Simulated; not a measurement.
Entries from a set of simulations; values are calculated unless marked as measured.

## 1T-MnSeTe bilayer (AA) in a perpendicular field

The cell holds 6 atoms: 2 Te, 2 Mn and 2 Se. Its edges and angles: a = 3.678 Å, b = 3.678 Å, c = 27.198 Å, α = 90.0°, β = 90.0°, γ = 120.0°. Regions: layer 1: 1T-MnSeTe, 3 atoms (1 Te, 1 Mn and 1 Se); layer 2: 1T-MnSeTe, 3 atoms (1 Te, 1 Mn and 1 Se). Vacuum lies along c.

* method: plane-wave DFT, r2SCAN-D4, built-in PAW (and 1 further level or step)
* program: unnamed code
* settings of one run: cutoff 500 eV, 18×18×1 k-mesh, smearing width 0.02585 eV, collinear spin, 2 layers, stack 1T-MnSeTe bilayer (AA), PAW set soft 2, starting moments -0.2 3.41 -0.11 0.2 -3.36 0.12 μB
* cost: 9 runs, 27 min in all on 4 threads of Intel Xeon Platinum 8375C at 2.90GHz (Ice Lake), shared host (the runs of this entry)
* notes: In doubt: warnings of the run leave room for a lower electronic state, so energies may not be the lowest and differences between runs may mislead. The run is spin-polarised, with a total moment of 0.11 μB a cell (absolute 8.32). The program’s warnings: other magnetic order, stability check not made and xc potential rough in thin density. There is no gap over 0.03 eV, with or without the field. Spin-orbit coupling is left out, which matters for the bands of elements this heavy. The program flags that a lower electronic or magnetic state may exist in some of these runs, so differences between them are in doubt.
* gap without field: none
* work function, upper face: 5.46 eV
* step between the vacuum levels: 0.681 eV
* equivalent conductor thickness, atoms held: 11.6 Å

The induced dipole equals that of a perfect conductor 11.60 Å thick, while the outer atoms lie 9.20 Å apart. The two faces differ: the vacuum level above lies 0.68 eV higher than the one below.

[Hosts, paths, dates, database ids (printed as entryN), source tags and the programs' standing remarks are cut or masked in the printed files.]

[Maps of the electrostatic potential energy from the program leave out the sawtooth potential of an applied field or a dipole correction, so their vacuum need not be flat; planar profiles and work functions include it.]
